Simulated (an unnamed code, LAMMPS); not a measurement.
# Glassy 45SiO2-29Al2O3-13K2O-13BaO (mol %) (131 atoms): cost and accuracy of settings, part 3 of 3

One fixed geometry of glassy 45SiO2-29Al2O3-13K2O-13BaO (mol %) (131 atoms) is solved on a ladder of settings. A setting counts as converged where the r.m.s. difference of forces stays under 1 % of the r.m.s. force.

unnamed code; Kohn-Sham DFT, PBE, PAW (set soft_2), plane waves.

The cell: 17 Si, 22 Al, 10 K, 5 Ba and 77 O. The quench rate of 50 K/ps is orders of magnitude faster than experiment. The network of bonds at the start is that of the classical potential that made the cell. Sampling is at Γ alone, for a cell whose shortest periodic width is 12 Å. No spin–orbit coupling is included.

So far. Step 9 (Functional RPBE): Forces differ from the reference by 58 meV/Å r.m.s., 4.1 % of their size; the pressure by +3.3 GPa and the gap by +0.17 eV. Step 10 (Cutoff 200 eV): Forces differ from the reference by 401 meV/Å r.m.s., 28 % of their size, far over a tolerance of 1 %; the energy by +4043 meV/atom, the pressure by +4.2 GPa and the gap by -0.21 eV. The setting is coarser than the default on purpose.

### 11. Functional r2SCAN (500 eV)

The meta-GGA r2SCAN uses the kinetic energy density as well as the density and its gradient. Besides, the cutoff goes from 420 to 500 eV.

This step: Kohn-Sham DFT, r2SCAN, PAW (set soft_2), plane waves (unnamed code).

File input.yaml:

```yaml
crystal:
  lattice:
    - [12.18463, 0.0, 0.0]
    - [0.0, 12.18463, 0.0]
    - [0.0, 0.0, 12.18463]
  atoms:
    [... the 131 atom lines of step 3 ...]
kpoints:
  mp_grid: { grid: [1, 1, 1] }
hamiltonian:
  xc: r2scan
scf:
  occupations: { method: fermi_dirac, width: 0.025 }
output:
  forces: true
  stress: true
  populations: true
  dos:
    method: { smearing: { sigma: 0.1 } }
    de: 0.1
    projected: { site_lists: { Al: [Al], Ba: [Ba], K: [K], O: [O], Si: [Si] } }
  eigenvalues: true
```

The run is started by

```
> dft run input.yaml --threads 8 --pin off --max-ram 15872MiB --backend cpu --events-out ev --progress --plain --runs-dir out
```

Numbers of over 12 decimals in the logs are rounded to 6 here.

Log:

```text
[...]
Crystal: 131 atoms, lattice volume = 1808.994 Å³
Basis set: ecut = 500 eV, 45961 PW (Γ), exchange–correlation on 360×360×360 points (64 copies of the dense FFT grid, shifted against one another)
Bands: 499, of which v1, the nominal top of the filled ones, is band 368 counted from 1 (367 counted from 0)
Symmetry: 1 space group operations
[...]
k-points: 1
[...]
SCF iter   1: F=—  HF=-111955.119216 eV  |F-HF|=—  |Δ(HF+E_count)|=         —  Δρ=7.62e-3  dr2=1.28e0  dr2_τ=9.05e0  ethr=1.77e-3  ⟨swp⟩=6.0  Hψ=2217  notcnv=0  defer=116
[...]
SCF iter  10: F=—  HF=-111958.967877 eV  |F-HF|=—  |Δ(HF+E_count)|=   2.46e-7  Δρ=2.17e-6  dr2=1.19e-7  dr2_τ=9.27e-9  ethr=9.11e-11  ⟨swp⟩=2.0  Hψ=703  notcnv=0  defer=127
SCF iter  11: F=-111958.967877 eV  HF=-111958.967877 eV  |F-HF|=1.95e-8  |Δ(HF+E_count)|=   1.26e-7  Δρ=1.08e-6  dr2=2.46e-8  dr2_τ=2.09e-9  ethr=1.36e-11  ⟨swp⟩=20.0  Hψ=3638  notcnv=0
SCF 1 converged in 11 iterations: F = -111958.967877 eV  dr2 = 2.46e-8
[...]
SCF converged after 11 iterations
Free energy (F): -111958.967877 eV
[...]
Internal energy: -111958.967877 eV  (E = F + TS)
E sigma→0 (E₀):  -111958.967877 eV
Fermi energy:    6.727805 eV
[...]
Σ components = -111958.967877   (vs F -111958.967877, Δ=0.00e0)
--- Forces (eV/Å), atoms counted from 1 ---
  atom   1  Si     1.19433337     0.93393983     2.62693339
  atom   2  Si    -0.32078764    -0.40186388     2.40824696
  atom   3  Si     0.42019078     6.06105507     3.49438623
  atom   4  Si    -1.50897440     2.61050678     0.02183207
[...]
atom 131  O     -0.71309680    -0.25289444    -1.44235531
  max |Σ_I F_I| component: 2.44e-4 eV/Å
--- Stress (GPa, compression-positive) ---
        3.604728      -0.773232       0.820146
       -0.773234       5.103169      -1.866397
        0.820166      -1.866400       1.362315
  P = ⅓ Tr σ = 3.3567 GPa (33.567 kbar)
--- Band table (eV) ---
[...]
--- Löwdin populations: 131 sites ---
  site symbol       q [e]
     0     Si      2.2526
     1     Si      2.2517
     2     Si      2.1927
[...]
130      O      6.9045
  spilling = 0.010917 (of n_electrons = 736.000000)
```

Elapsed: 44 s, on 8 threads of Intel Xeon Platinum 8259CL at 2.50GHz (Skylake/Cascade Lake), shared host; peak memory 5.4 GiB.

Forces differ from the reference by 126 meV/Å r.m.s., 9.0 % of their size; the pressure by -4.1 GPa and the gap by +0.43 eV. It took 44 s and 11 cycles; the reference's time can't be set against it, since the two runs asked for unlike analyses.

### 12. Cost against change

Each row is set against the plane-wave reference (Kohn-Sham DFT, PBE, PAW (set soft_2), plane waves; r.m.s. force component 1.41 eV/Å). Energies are set beside the reference only for runs with its functional, potentials and electron count. The program adds a Pulay correction for the finite basis to its stress, so pressure follows the cutoff otherwise than in a code without one. Times are for 8 threads of Intel Xeon Platinum 8259CL at 2.50GHz (Skylake/Cascade Lake), shared host. The reference's time includes grids, which some other runs skip.

```tsv
run	Δ force, r.m.s. (meV/Å)	share of r.m.s. force (%)	Δ energy (meV/atom)	Δ pressure (GPa)	Δ gap (eV)	cycles	time	host memory (GiB)
reference	-	-	-	-	-	10	25 s	2.9
support functions low	1.01	0.0718	-4.23	0.006	-0.0013	14	2.2 min	4.6
functional LDA	149	10.5	-	-7.21	-0.187	11	19 s	2.7
rPW86 exchange with PBE correlation+rVV10	50.3	3.57	-	-0.524	-0.351	11	35 s	3.4
cutoff 350 eV	8.39	0.595	50.9	-0.0507	-0.0046	11	16 s	2.3
support functions medium	0.833	0.0591	-4.23	0.0038	-0.001	17	2.6 min	4.6
functional RPBE	58.5	4.15	-	3.32	0.169	10	20 s	2.9
cutoff 200 eV	401	28.4	4043	4.18	-0.214	12	8.6 s	1.3
functional r2SCAN (500 eV)	126	8.96	-	-4.12	0.433	11	44 s	5.4
```

### 13. The reference in detail

With the settings judged, the reference run is read for its physics.

Length of the force by element:

```tsv
element	coordination	atoms	mean length of the force (eV/Å)	spread	least	most
Al	all	22	2.48	0.848	0.742	3.98
Ba	all	5	0.905	0.365	0.286	1.31
K	all	10	0.639	0.365	0.0932	1.33
O	all	77	2.03	1.12	0.506	4.75
Si	all	17	3.18	1.43	1.20	6.92
```

Löwdin charges by element (they lack the spilled electrons, 0.062 e an atom on average):

```tsv
element	coordination	atoms	mean charge (e)	spread	least	most
Al	all	22	1.28	0.0442	1.19	1.37
Ba	all	5	1.92	0.0297	1.88	1.96
K	all	10	0.887	0.0209	0.848	0.92
O	all	77	-0.879	0.0683	-1.10	-0.752
Si	all	17	1.71	0.0321	1.64	1.75
```

Density of states as counts of states in windows of 1 eV (from the Fermi level), total and the larger projections:

```tsv
from (eV)	to (eV)	total	O p	Al p
-10	-9	15.9	11.6	0.3
-9	-8	25.0	19.1	0.8
-8	-7	39.7	30.8	1.8
-7	-6	53.9	44.1	3.1
-6	-5	72.7	63.1	3.3
-5	-4	85.2	77.3	2.8
-4	-3	80.2	75.0	1.7
-3	-2	59.4	56.2	1.0
-2	-1	12.0	11.5	0.2
-1	1	0.0	0.0	0.0
1	2	7.0	0.3	0.3
2	3	13.7	0.9	1.2
3	4	32.9	2.1	3.8
4	5	42.7	2.8	5.6
```

Between -26 and -10 eV lie 262 more states.

The stored curve holds about 706 of the 736 electrons; the rest, give or take the few that broadening carries across the Fermi level, lie in deeper levels below its range.

The levels nearest the highest filled one (over half full), pooled over k-points and spins:

```tsv
level less the highest filled one (eV)	occupation
-0.654	2
-0.617	2
-0.482	2
-0.351	2
-0.288	2
0	2
2.45	0
2.69	0
3.12	0
3.25	0
3.51	0
3.60	0
```

Electrostatic potential energy in the ab plane at fractional z = 0.450, with atoms of Si and Al and K and Ba and O within 0.2 Å of it. With pseudopotentials it is smooth inside the atoms' cores, unlike the true potential.

Ten even steps from '0' (-37 eV) to '9' (11 eV), each cell a mean:
```
9999999999899998888899986565589999
9999999987677898888899985576579999
9999999862003789999999987655789999
9999999850001668999999999755899999
9999997553114423899999999401699999
9999972005778756899999998634799999
5687663128999999999999987678999997
0153126789999999999999986567899982
2463026899999999999999987436888885
9987645899999999999999885001787778
9998400499999999999997555214888789
8988511599999999999973002689999745
5766667999999999999973002689999300
6567568999999999999987557899999733
8666568998888899999999889999999999
9766789988777889999999999999999999
9887799874113689999887778999999999
7667899872000589998742236889999998
5665899984113689987410003689999986
6775789998777899987410003689999986
5556657999989999988642235899999997
8888757999999999988877778999999999
9999999999999999888888899899999999
9999999999999998888889998767899999
```
Columns run along a (12.2 Å; values clipped at the 3rd and 97th percentile), rows up along b (12.2 Å). Atoms in or near the plane, at fractional coordinates: Si at (0.31, 0.85), Al at (0.04, 0.19), K at (0.32, 0.26), Ba at (0.65, 0.20), O at (0.17, 0.54), O at (0.22, 0.75), O at (0.77, 0.59), O at (0.96, 0.47).

Valence density in the ab plane at fractional z = 0.450, with atoms of Si and Al and K and Ba and O within 0.2 Å of it. It is the smooth field of the valence electrons, not physical close to the nuclei.

Ten steps, logarithmic in the rise over the least value, from '0' (0.0 e/Å³) to '9' (6.0 e/Å³), each cell a mean:
```
0000000134442111222233333222221100
0000000234543211122222332111111000
0000001234333332211111122333310000
0000012343224565421000013577531000
0000136775445788531000124799731000
3322368996434676521122224687631112
7653358985322333212344333444311246
9975345543100011112344433443211358
8764344321000000001233335776422357
4434577531000000001122246998532234
3224799842000000011223346887532343
5334799742000000012233334543224677
7433565421000000001234443321125899
6421222110000000001234443221124688
3222221100000000000122332211012344
2345532113443200000011111110000111
1356542236887420000123332100000001
2345532247998620001356664210000111
2123322236887420012566566410001222
2113444223443200013566566410011233
2234676421110000002456664210001223
2224676421000000001133432221111122
1112343211110000111112222333211111
0000111123321001122223333343321100
```
Columns run along a (12.2 Å), rows up along b (12.2 Å). Atoms in or near the plane, at fractional coordinates: Si at (0.31, 0.85), Al at (0.04, 0.19), K at (0.32, 0.26), Ba at (0.65, 0.20), O at (0.17, 0.54), O at (0.22, 0.75), O at (0.77, 0.59), O at (0.96, 0.47).

Mean Löwdin charges: Al +1.28, Ba +1.92, K +0.89, O -0.88, Si +1.71 e (they miss 1.1 % of the electrons, so they add up to more than the cell's charge).

### 14. Local order

These statistics describe the geometry on which the runs were made.

Density 3.10 g/cm³, 13.81 Å³ an atom.

Pair distribution functions g(r), in bins of 0.2 Å:

```tsv
r (Å)	total	O-O	O-Al	O-Si	O-K	O-Ba	Al-Al
1.40	0.04	0.00	0.00	0.25	0.00	0.00	0.00
1.60	2.67	0.00	3.54	12.93	0.00	0.00	0.00
1.80	1.73	0.00	7.92	1.09	0.00	0.00	0.00
2.00	0.18	0.00	0.89	0.00	0.00	0.00	0.00
2.20	0.02	0.00	0.09	0.00	0.00	0.00	0.00
2.40	0.07	0.20	0.00	0.00	0.00	0.00	0.00
2.60	1.62	3.88	0.12	0.00	2.01	1.09	0.84
2.80	1.50	2.83	0.16	0.14	3.12	2.56	1.85
3.00	1.08	1.39	0.33	0.31	0.94	3.35	3.91
3.20	1.23	0.80	1.08	0.54	0.92	0.93	3.21
3.40	0.82	0.40	0.77	0.82	0.96	0.81	2.10
3.60	0.98	0.53	1.21	1.38	1.08	0.45	0.67
3.80	0.94	0.62	1.09	1.17	1.10	0.89	0.60
4.00	1.00	0.58	1.33	1.57	0.77	0.82	0.19
4.20	1.13	0.59	2.01	1.97	0.64	0.85	0.52
4.40	1.01	0.73	1.66	1.29	0.86	0.88	0.62
4.60	0.92	1.19	0.82	0.73	1.15	0.71	0.72
4.80	1.00	1.37	0.77	0.48	1.33	1.61	0.52
5.00	0.98	1.31	0.44	0.77	1.16	1.12	1.08
5.20	1.17	1.56	0.60	0.79	1.55	1.67	1.67
5.40	0.99	1.27	0.68	0.72	1.09	0.70	0.91
5.60	0.85	0.90	0.88	0.72	0.59	0.83	1.14
5.80	0.98	0.75	1.29	1.09	0.94	0.73	1.24
6.00	1.00	0.85	1.25	1.08	0.75	0.67	1.40
```

Bonds by pair of elements; cutoffs follow the first minimum of g(r), held within bounds set by covalent radii, and pairs that aren't listed don't count as bonded:

```tsv
pair A-B	cutoff (Å)	bonds	mean length (Å)	spread (Å)	shortest (Å)	B about A	A about B
O-Al	2.43	91	1.77	0.099	1.60	1.18	4.14
O-Si	2.16	68	1.62	0.059	1.49	0.883	4
O-K	3.15	52	2.80	0.141	2.52	0.675	5.2
O-Ba	3.33	38	2.94	0.177	2.52	0.494	7.6
```

The cutoff for O-Ba falls short of the minimum of g(r), so counts run low and odd coordinations can be artefacts.

How many atoms have how many bonded neighbours:

```tsv
element	mean	2	3	4	5	6	7	8	9
Al	4.14	0	0	19	3	0	0	0	0
Ba	7.6	0	0	0	0	1	1	2	1
K	5.2	0	1	2	4	0	3	0	0
O	3.23	13	36	25	3	0	0	0	0
Si	4	0	0	17	0	0	0	0	0
```

Oxygen atoms by the number of network formers (Si, P, Ge, B, Al, As, Ga) bound to them:

```tsv
network formers bound to O	O atoms	per cent
0	0	0
1	6	7.8
2	60	77.9
3	11	14.3
```

Network units: each former by its oxygen neighbours and how many of them bridge to another former:

```tsv
former	O neighbours	bridging O	atoms
Si	4	3	4
Si	4	4	13
Al	4	3	2
Al	4	4	17
Al	5	5	3
```

Rings of the network by King's shortest-path rule, up to 12 atoms, one path for each pair of neighbours; H, halogens, alkali and alkaline-earth atoms are left out, and the last column divides by all other atoms, bonded or not:

```tsv
ring size (atoms)	rings	per network atom
4	2	0.017
6	13	0.112
8	14	0.121
10	25	0.216
12	28	0.241
```

For some of the pairs, g(r) has its first main peak near 2.7 Å (O-O), 1.7 Å (O-Al), 1.6 Å (O-Si), 2.8 Å (O-K), 2.9 Å (O-Ba) and 3.1 Å (Al-Al). 78 % of the oxygens bridge two formers (Si and Al) and 8 % are non-bridging; 14 % join three. The commonest Al unit has 4 oxygens, 4 of them shared with other formers (17 of 22 atoms). Rings of 12 atoms are the most common (34 % of those counted); sizes run from 4 to 12, where the search stops.

Local excerpt of 17 atoms (numbers count through the whole input) about Si3, which bears the longest force; x, y, z are measured from there.

```tsv
atom	x	y	z	distance (Å)	bonds	Löwdin charge (e)	Fx	Fy	Fz (eV/Å)
Si3	0.00	0.00	0.00	0.00	4	1.74	0.36	5.99	3.45
O57	0.20	-1.50	-0.21	1.53	4	-0.82	-0.67	-4.65	-0.51
O119	1.29	0.69	0.65	1.60	2	-0.82	-0.88	-0.69	-0.64
O67	-0.53	0.65	-1.37	1.61	3	-0.82	-0.25	-0.22	-1.69
O112	-1.28	0.45	1.08	1.74	2	-0.78	1.50	-0.76	-1.19
Si7	0.91	-2.99	-0.49	3.16	4	1.71	-2.26	-0.19	0.11
Si2	-1.35	1.80	-2.22	3.17	4	1.68	-0.30	-0.30	2.35
Al19	2.46	1.99	0.91	3.29	4	1.26	-0.30	-1.61	1.03
Si16	-2.46	1.16	1.87	3.30	4	1.74	0.37	-0.73	0.88
O124	2.13	1.51	-2.44	3.58	3	-0.94	-0.66	-0.69	-0.14
Ba53	-1.66	-1.74	-2.75	3.65	8	1.91	0.53	0.79	-0.03
O71	1.75	3.23	-0.07	3.67	4	-0.97	-0.66	1.97	2.25
K43	-1.22	-2.87	1.95	3.67	5	0.89	-0.47	0.37	0.70
O88	-2.59	2.24	-1.36	3.68	3	-1.00	-1.04	0.86	0.82
O123	2.15	-2.77	-1.34	3.76	2	-0.83	4.10	0.46	-1.67
Al33	1.68	2.97	-1.67	3.80	4	1.33	-0.15	-2.11	-2.33
O115	-0.18	3.01	-2.44	3.88	3	-0.77	1.90	-0.99	1.64
```

The column of bonds counts only the pairs O-Al within 2.43 Å, O-Si within 2.16 Å, O-K within 3.15 Å, O-Ba within 3.33 Å; other neighbours, such as metal atoms beside each other in a compound, aren't counted, and periodic images can show an atom twice.

### 15. What came out

```
free energy per atom                             : -851.9441 eV/atom
pressure                                         : 7.478 GPa
r.m.s. force component                           : 1.41 eV/Å
gap (highest filled to lowest empty level) : 2.45 eV
wall time of the 9 DFT runs                      : 7.6 min
```

**Reading.** No finished run tests a higher cutoff or a denser k-mesh on its own, so convergence there is open. Of the numerical variants, support functions medium (0.059 %), support functions low (0.072 %) and cutoff 350 eV (0.60 %) stay within 1 % of the reference; cutoff 200 eV (28 %) lies over 1 %. Among the changes of functional, dispersion, potentials or spin set against this reference, functional LDA moves the forces most, by 149 meV/Å r.m.s. (11 %). At 131 atoms the fastest of the runs at a preset level, support functions low, takes roughly 5.1 times the time of plane waves (whose run also made extra analyses, so the like-for-like ratio is larger), in 14 SCF cycles against 10. Differences between support functions and plane waves include what basis error the plane-wave run still has.

Between filled and empty levels lie 2.45 eV (at Γ alone); a semilocal functional tends to put such gaps too low. In a disordered cell it changes from sample to sample, and tail or defect levels can set it. 78 % of the oxygens bridge two formers (Si and Al) and 8 % are non-bridging; 14 % join three.

Caveats: The force components of 1.4 eV/Å r.m.s. hold both thermal displacement and the mismatch between the potential that made the cell and DFT. The stress is far from hydrostatic: its diagonal is 7.8, 9.0, 5.6 GPa, compression counted positive. The pressure of 7.5 GPa is that of one thermal frame, in which the classical model's bond lengths enter as well as the volume, without the kinetic term.

[Logs are printed without paths, hosts, clocks, repeated set-up lines and the standing remarks that a program may print on its own settings, such as how far it seeks lower states.]

[Hosts, paths, dates, database ids (printed as entryN), source tags and the programs' standing remarks are cut or masked in the printed files.]
